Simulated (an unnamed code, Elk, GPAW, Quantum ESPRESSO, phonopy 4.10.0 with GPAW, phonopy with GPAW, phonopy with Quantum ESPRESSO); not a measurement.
# Na3Li (Fm-3m): frozen phonons in the unit cell, part 2 of 2

Is this structure of Na3Li (Fm-3m) stable at the zone centre, and do the programs agree?

Quantum ESPRESSO 7.5; DFT PBE, scalar-relativistic, plane waves, JTH PAW pseudopotentials (first level; the others are named where they enter).

So far. Step 5 (Force constants by phonopy, Quantum ESPRESSO PBE (own …): The lowest optical mode at Γ lies at 111 cm⁻¹. Step 6 (Forces on displaced atoms, GPAW PBE): The largest force components lie between 0.0047 and 0.0063 eV/Å; forces this small want a tight SCF.

The structure was built from a prototype and need not be the compound's stable phase.

### Step 7. From forces to phonons, GPAW PBE

Level of this step: DFT PBE, scalar-relativistic, plane waves, GPAW PAW setups (phonopy 4.10.0 with GPAW).

Contents of phonons.py:

```python
import numpy as np
import phonopy

ph = phonopy.load('phonopy_disp.yaml', produce_fc=False, is_nac=False)
f = np.load('forces.npy')
ph.forces = f - f.mean(axis=1, keepdims=True)
ph.produce_force_constants()
ph.symmetrize_force_constants()
ph.run_qpoints([[0, 0, 0]])
print('THz', np.round(ph.qpoints.frequencies[0], 3))
ph.set_irreps([0, 0, 0], degeneracy_tolerance=0.05)
ph.show_irreps()
```

The run is started by

```sh
python phonons.py
```

The program printed:

```text
THz [-0.    -0.     0.     3.336  3.336  3.336  3.606  3.606  3.606  5.283
  5.283  5.283]

-------------------------------
  Irreducible representations
-------------------------------
q-point: [0. 0. 0.]
Point group: m-3m
Point group at q-point: m-3m

Original rotation matrices:

     1         2         3         4         5         6
 --------  --------  --------  --------  --------  --------
  1  0  0  -1  0  0   1  1  1  -1 -1 -1   0  1  0   0 -1  0
  0  1  0   0 -1  0   0  0 -1   0  0  1   1  0  0  -1  0  0
  0  0  1   0  0 -1  -1  0  0   1  0  0  -1 -1 -1   1  1  1

     7         8         9        10        11        12
 --------  --------  --------  --------  --------  --------
  0  0 -1   0  0  1   0  0  1   0  0 -1  -1  0  0   1  0  0
  1  1  1  -1 -1 -1  -1 -1 -1   1  1  1   0 -1  0   0  1  0
  0 -1  0   0  1  0   1  0  0  -1  0  0   1  1  1  -1 -1 -1

    13        14        15        16        17        18
 --------  --------  --------  --------  --------  --------
 -1 -1 -1   1  1  1   0 -1  0   0  1  0   0  0  1   0  0 -1
  0  0  1   0  0 -1  -1  0  0   1  0  0   0  1  0   0 -1  0
  0  1  0   0 -1  0   0  0 -1   0  0  1  -1 -1 -1   1  1  1

    19        20        21        22        23        24
 --------  --------  --------  --------  --------  --------
 -1  0  0   1  0  0  -1 -1 -1   1  1  1   0 -1  0   0  1  0
  0  0 -1   0  0  1   1  0  0  -1  0  0   1  1  1  -1 -1 -1
  0 -1  0   0  1  0   0  0  1   0  0 -1  -1  0  0   1  0  0

    25        26        27        28        29        30
 --------  --------  --------  --------  --------  --------
  1  0  0  -1  0  0   1  1  1  -1 -1 -1   0  1  0   0 -1  0
 -1 -1 -1   1  1  1   0 -1  0   0  1  0   0  0  1   0  0 -1
  0  1  0   0 -1  0   0  0 -1   0  0  1   1  0  0  -1  0  0

    31        32        33        34        35        36
 --------  --------  --------  --------  --------  --------
  0  0 -1   0  0  1  -1 -1 -1   1  1  1   0 -1  0   0  1  0
[...]
37        38        39        40        41        42
 --------  --------  --------  --------  --------  --------
[...]
43        44        45        46        47        48
 --------  --------  --------  --------  --------  --------
[...]
Transformation matrix:

-0.500  0.000 -0.500
 0.000  0.500  0.500
 0.500  0.500  0.000

Rotation matrices after transformation matrix:

     E         i        C4        S4       C4^2       sgh
 --------  --------  --------  --------  --------  --------
[...]
C4        S4       C4^2       sgh       C2        sgd
 --------  --------  --------  --------  --------  --------
[...]
C4^2       sgh       C2        sgd       C3        S6
 --------  --------  --------  --------  --------  --------
[...]
C2        sgd       C3        S6        C4        S4
 --------  --------  --------  --------  --------  --------
[...]
C3        S6        C2        sgd       C3        S6
 --------  --------  --------  --------  --------  --------
[...]
C4        S4        C3        S6        C4        S4
 --------  --------  --------  --------  --------  --------
[...]
0  1  0   0 -1  0   0  0  1   0  0 -1   0  0  1   0  0 -1
  1  0  0  -1  0  0   1  0  0  -1  0  0   0 -1  0   0  1  0

    C3        S6        C2        sgd       C3        S6
 --------  --------  --------  --------  --------  --------
  0 -1  0   0  1  0  -1  0  0   1  0  0   0 -1  0   0  1  0
  0  0  1   0  0 -1   0  0  1   0  0 -1   0  0 -1   0  0  1
 -1  0  0   1  0  0   0  1  0   0 -1  0   1  0  0  -1  0  0

    C2        sgd       C3        S6        C4        S4
 --------  --------  --------  --------  --------  --------
 -1  0  0   1  0  0   0  1  0   0 -1  0   1  0  0  -1  0  0
  0  0 -1   0  0  1   0  0 -1   0  0  1   0  0 -1   0  0  1
  0 -1  0   0  1  0  -1  0  0   1  0  0   0  1  0   0 -1  0

Character table:

  1 (  -0.000): T1u
    ( 3,   0.0) ( 3, 180.0) ( 1,   0.0) ( 1, 180.0) ( 1, 180.0) ( 1,   0.0)
    ( 1,   0.0) ( 1, 180.0) ( 1, 180.0) ( 1,   0.0) ( 1, 180.0) ( 1,   0.0)
    ( 1, 180.0) ( 1,   0.0) ( 1, 180.0) ( 1,   0.0) ( 0,   0.0) ( 0,   0.0)
    ( 1, 180.0) ( 1,   0.0) ( 0,   0.0) ( 0,   0.0) ( 1,   0.0) ( 1, 180.0)
    ( 0,   0.0) ( 0,   0.0) ( 1, 180.0) ( 1,   0.0) ( 0,   0.0) ( 0,   0.0)
    ( 1,   0.0) ( 1, 180.0) ( 0,   0.0) ( 0,   0.0) ( 1,   0.0) ( 1, 180.0)
    ( 0,   0.0) ( 0,   0.0) ( 1, 180.0) ( 1,   0.0) ( 0,   0.0) ( 0,   0.0)
    ( 1, 180.0) ( 1,   0.0) ( 0,   0.0) ( 0,   0.0) ( 1,   0.0) ( 1, 180.0)

  4 (   3.336): T2g
    ( 3,   0.0) ( 3,   0.0) ( 1, 180.0) ( 1, 180.0) ( 1, 180.0) ( 1, 180.0)
    ( 1, 180.0) ( 1, 180.0) ( 1, 180.0) ( 1, 180.0) ( 1,   0.0) ( 1,   0.0)
    ( 1, 180.0) ( 1, 180.0) ( 1,   0.0) ( 1,   0.0) ( 0,   0.0) ( 0,   0.0)
    ( 1,   0.0) ( 1,   0.0) ( 0,   0.0) ( 0,   0.0) ( 1, 180.0) ( 1, 180.0)
    ( 0,   0.0) ( 0,   0.0) ( 1,   0.0) ( 1,   0.0) ( 0,   0.0) ( 0,   0.0)
    ( 1, 180.0) ( 1, 180.0) ( 0,   0.0) ( 0,   0.0) ( 1, 180.0) ( 1, 180.0)
    ( 0,   0.0) ( 0,   0.0) ( 1,   0.0) ( 1,   0.0) ( 0,   0.0) ( 0,   0.0)
    ( 1,   0.0) ( 1,   0.0) ( 0,   0.0) ( 0,   0.0) ( 1, 180.0) ( 1, 180.0)

  7 (   3.606): T1u
[...]
10 (   5.283): T1u
    ( 3,   0.0) ( 3, 180.0) ( 1,   0.0) ( 1, 180.0) ( 1, 180.0) ( 1,   0.0)
    ( 1,   0.0) ( 1, 180.0) ( 1, 180.0) ( 1,   0.0) ( 1, 180.0) ( 1,   0.0)
    ( 1, 180.0) ( 1,   0.0) ( 1, 180.0) ( 1,   0.0) ( 0,   0.0) ( 0,   0.0)
    ( 1, 180.0) ( 1,   0.0) ( 0,   0.0) ( 0,   0.0) ( 1,   0.0) ( 1, 180.0)
    ( 0,   0.0) ( 0,   0.0) ( 1, 180.0) ( 1,   0.0) ( 0,   0.0) ( 0,   0.0)
    ( 1,   0.0) ( 1, 180.0) ( 0,   0.0) ( 0,   0.0) ( 1,   0.0) ( 1, 180.0)
    ( 0,   0.0) ( 0,   0.0) ( 1, 180.0) ( 1,   0.0) ( 0,   0.0) ( 0,   0.0)
    ( 1, 180.0) ( 1,   0.0) ( 0,   0.0) ( 0,   0.0) ( 1,   0.0) ( 1, 180.0)
```

Worked out from the results:

```yaml
lowest_optical_zone_centre_mode: 111.3 cm⁻¹
```

No LO-TO term; unit eigenvectors of the mass-weighted matrix. Modes at Γ, with each element's share of the kinetic energy:

```
mode  frequency (cm⁻¹)  symmetry  Li %  Na %
   1               0.0       T1u     9    91
   2               0.0       T1u     9    91
   3               0.0       T1u     9    91
   4             111.3       T2g     0   100
   5             111.3       T2g     0   100
   6             111.3       T2g     0   100
   7             120.3       T1u    12    88
   8             120.3       T1u    12    88
   9             120.3       T1u    12    88
  10             176.2       T1u    79    21
  11             176.2       T1u    79    21
  12             176.2       T1u    79    21
```

The highest optical mode goes from 176.2 cm⁻¹ in the first level to 176.2 cm⁻¹ in the same cell.

### Step 8. Side by side: Quantum ESPRESSO PBE JTH PAW 50 (own cell) and GPAW PBE 650

Both runs label their modes, so like is set beside like.

Worked out from the results:

| Item | Value |
| --- | --- |
| root-mean-square difference | 2.37 cm⁻¹ |
| largest difference | 4.04 cm⁻¹ |

Optical modes, paired by symmetry label. Frequencies side by side, by row:

| q (reciprocal lattice) | mode | Quantum ESPRESSO PBE JTH PAW 50 (own cell) (cm⁻¹) | GPAW PBE 650 (cm⁻¹) |
| --- | --- | --- | --- |
| 0 0 0 | 4 | 110.6 | 111.3 |
| 0 0 0 | 5 | 110.6 | 111.3 |
| 0 0 0 | 6 | 110.6 | 111.3 |
| 0 0 0 | 7 | 116.2 | 120.3 |
| 0 0 0 | 8 | 116.2 | 120.3 |
| 0 0 0 | 9 | 116.2 | 120.3 |
| 0 0 0 | 10 | 176.2 | 176.2 |
| 0 0 0 | 11 | 176.2 | 176.2 |
| 0 0 0 | 12 | 176.2 | 176.2 |

The largest difference on the solved modes is 4.0 cm⁻¹, 2.3 % of the first level's highest frequency, on a mode that goes from 116 to 120 cm⁻¹.

### Step 9. Forces on displaced atoms, Elk PBE

An all-electron basis needs no pseudopotential; its forces carry a basis error. Each shift is made both ways, which removes forces left at rest.

This step: DFT PBE, all-electron LAPW, scalar-relativistic valence (Elk 11.2.3 (patched)).

Contents of forces.py:

```python
import os
import numpy as np
from ase.io import read, write
from ase.calculators.elk import ELK, ElkProfile
from glob import glob

def calculator(label):
    return ELK(profile=ElkProfile(command='elk', sppath=os.path.abspath('species') + '/'), directory=label, tasks=[0], xctype=20, ngridk=np.array((10, 10, 10)),
               rgkmax=7.0, gmaxvr=14.0, lmaxo=8, lmaxapw=10, stype=3, swidth=0.00367, epspot=1e-8, epsengy=1e-6, maxscl=200, mixtype=3, nempty=6)

forces = []
for name in sorted(glob('POSCAR-*')):
    atoms = read(name, format='vasp')
    atoms.calc = calculator(name.replace('POSCAR', 'disp'))
    forces.append(atoms.get_forces())
    print(name, 'energy', round(atoms.get_potential_energy(), 6), 'eV  largest force', round(float(abs(forces[-1]).max()), 5), 'eV/A', flush=True)
np.save('forces.npy', np.array(forces))
```

Contents of POSCAR:

```
Li Na
 1.0000000000000000
    -4.0339640000000010    0.0000000000000000    4.0339640000000001
     0.0000000000000000    4.0339640000000010    4.0339639999999992
    -4.0339640000000010    4.0339640000000019    0.0000000000000000
 Li  Na 
   1   3
Direct
 -0.0000000000000000  0.0000000000000000 -0.0000000000000000
  0.5000000000000001  0.5000000000000000  0.4999999999999999
  0.7500000000000000  0.7500000000000000  0.7500000000000000
  0.2500000000000001  0.2500000000000000  0.2499999999999999
```

Contents of displace.py:

```python
import phonopy
from phonopy.interface.calculator import read_crystal_structure, write_supercells_with_displacements

cell, info = read_crystal_structure('POSCAR', interface_mode='vasp')
ph = phonopy.Phonopy(cell, supercell_matrix=[1, 1, 1], primitive_matrix='P')
ph.generate_displacements(distance=0.03, is_plusminus=True)
write_supercells_with_displacements('vasp', ph.supercell, ph.supercells_with_displacements)
ph.save('phonopy_disp.yaml')
print(len(ph.supercells_with_displacements), 'displaced supercells of', len(ph.supercell), 'atoms')
```

The run is started by

```sh
python displace.py
OMP_NUM_THREADS=2 python forces.py
```

The program printed:

```text
POSCAR-001 energy -13464.725627 eV  largest force 0.01402 eV/A
POSCAR-002 energy -13464.725627 eV  largest force 0.01402 eV/A
POSCAR-003 energy -13464.725536 eV  largest force 0.01768 eV/A
```

The run was cut off at its time limit.

The time allotted to this level ran out, so this level gives no phonons.

### Step 10. The ladder

Results are set side by side.

Optical modes at the zone centre, no LO-TO term. Levels:

```csv
level,volume (Å³/atom),highest (cm⁻¹),median (cm⁻¹),lowest optical (cm⁻¹),imaginary modes
Quantum ESPRESSO PBE JTH PAW 50 (own cell),32.82,176.2,116.2,110.6,0
GPAW PBE 650,32.82,176.2,120.3,111.3,0
```

The highest mode spans 176.2 to 176.2 cm⁻¹ over the rows.

### Step 11. What came out

```yaml
space_group_after_relaxation: Fm-3m
highest_and_lowest_optical_mode_quantum_espresso_pbe_jth_paw_50_own_cell: 176 and 111 cm⁻¹
highest_and_lowest_optical_mode_gpaw_pbe_650: 176 and 111 cm⁻¹
highest_optical_zone_centre_mode_no_lo_to_term_first_level: 176.2 cm⁻¹
```

What this shows: With Quantum ESPRESSO PBE the optical modes of Na3Li at the zone centre run from 111 to 176 cm⁻¹, so it is stable at Γ. In the first level's cell, GPAW PBE 650 misses Quantum ESPRESSO PBE JTH PAW 50 by 1.3 % of its highest frequency (root mean square). No phonons were obtained from Elk PBE. No row of the table has an imaginary mode at the zone centre; other wavevectors were not solved. These are harmonic frequencies at zero temperature: anharmonic shifts and linewidths and thermal expansion are left out. In a metal the frequencies hang on the k mesh and the smearing, most of all near Kohn anomalies. The structure is a hypothetical one, built on a prototype. The electrons are smeared by 0.1 eV in the forces, which acts like an electron temperature; in a metal or semimetal, modes can move by several per cent with it and with the k mesh.

[Host names and launcher messages were left out of these logs when they were recorded.]

[Logs are printed without paths, hosts, clocks, repeated set-up lines and the standing remarks that a program may print on its own settings, such as how far it seeks lower states.]

[Hosts, paths, dates, database ids (printed as entryN), source tags and the programs' standing remarks are cut or masked in the printed files.]
